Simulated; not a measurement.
# Calculated records

```
Simulated STM of Ir(110)-(1x3)-O, hollow site
1.0
    11.52000    0.00000    0.00000
     0.00000    2.71529    0.00000
     0.00000    0.00000   22.93058
Ir O
15 1
Direct
  0.00000 0.00000 0.37068
  0.33333 0.00000 0.37068
  0.66667 0.00000 0.37068
  0.16667 0.50000 0.42989
  0.50000 0.50000 0.42989
  0.83333 0.50000 0.42989
  0.99972 0.00000 0.48520
  0.33362 0.00000 0.48520
  0.66667 0.00000 0.48643
  0.16667 0.50000 0.54617
  0.49761 0.50000 0.55304
  0.83572 0.50000 0.55304
  0.00040 0.00000 0.60150
  0.33293 0.00000 0.60150
  0.66667 0.00000 0.60074
  0.16667 0.50000 0.63307
# method: plane-wave DFT, PBE-D3(BJ), built-in PAW; Tersoff-Hamann images (and 3 further levels or steps)
# program: unnamed code
# settings of one run: cutoff 420 eV, 6×22×1 k-mesh, Fermi-Dirac occupations, smearing width 0.05 eV, surface Ir(110)-(1x3)-O, hollow site, biases (-0.05, -0.4, -1.2, 0.05, 0.4, 1.2) V, heights (3.5) Å, PAW set soft 2
# cost: 6 runs, 24 min in all on 4 threads of Arm Neoverse V1, shared host (the runs of this entry)
# notes: This run has no spin polarisation although its electron count is odd. The program’s warnings: xc potential rough in thin density. Windows of 0.1 eV or less hold few states of the mesh, so their images are sensitive to sampling. The in-plane cell was held at the value typed in, not relaxed. Spin-orbit coupling is left out, which matters for the bands of elements this heavy.
# work function: 5.06 eV
# filled states, sample bias -0.05 V, setpoint the mean density at 3.5 Å: corrugation 0.64 Å, highest over Ir
# filled states, sample bias -0.4 V, setpoint the mean density at 3.5 Å: corrugation 0.50 Å, highest over Ir
# filled states, sample bias -1.2 V, setpoint the mean density at 3.5 Å: corrugation 0.45 Å, highest over Ir
# empty states, sample bias +0.05 V, setpoint the mean density at 3.5 Å: corrugation 0.46 Å, highest over Ir
# empty states, sample bias +0.4 V, setpoint the mean density at 3.5 Å: corrugation 0.89 Å, highest over Ir
# empty states, sample bias +1.2 V, setpoint the mean density at 3.5 Å: corrugation 0.34 Å, highest over Ir
```

[Logs are printed without paths, hosts, clocks, repeated set-up lines and the standing remarks that a program may print on its own settings, such as how far it seeks lower states.]

[Hosts, paths, dates, database ids (printed as entryN), source tags and the programs' standing remarks are cut or masked in the printed files.]
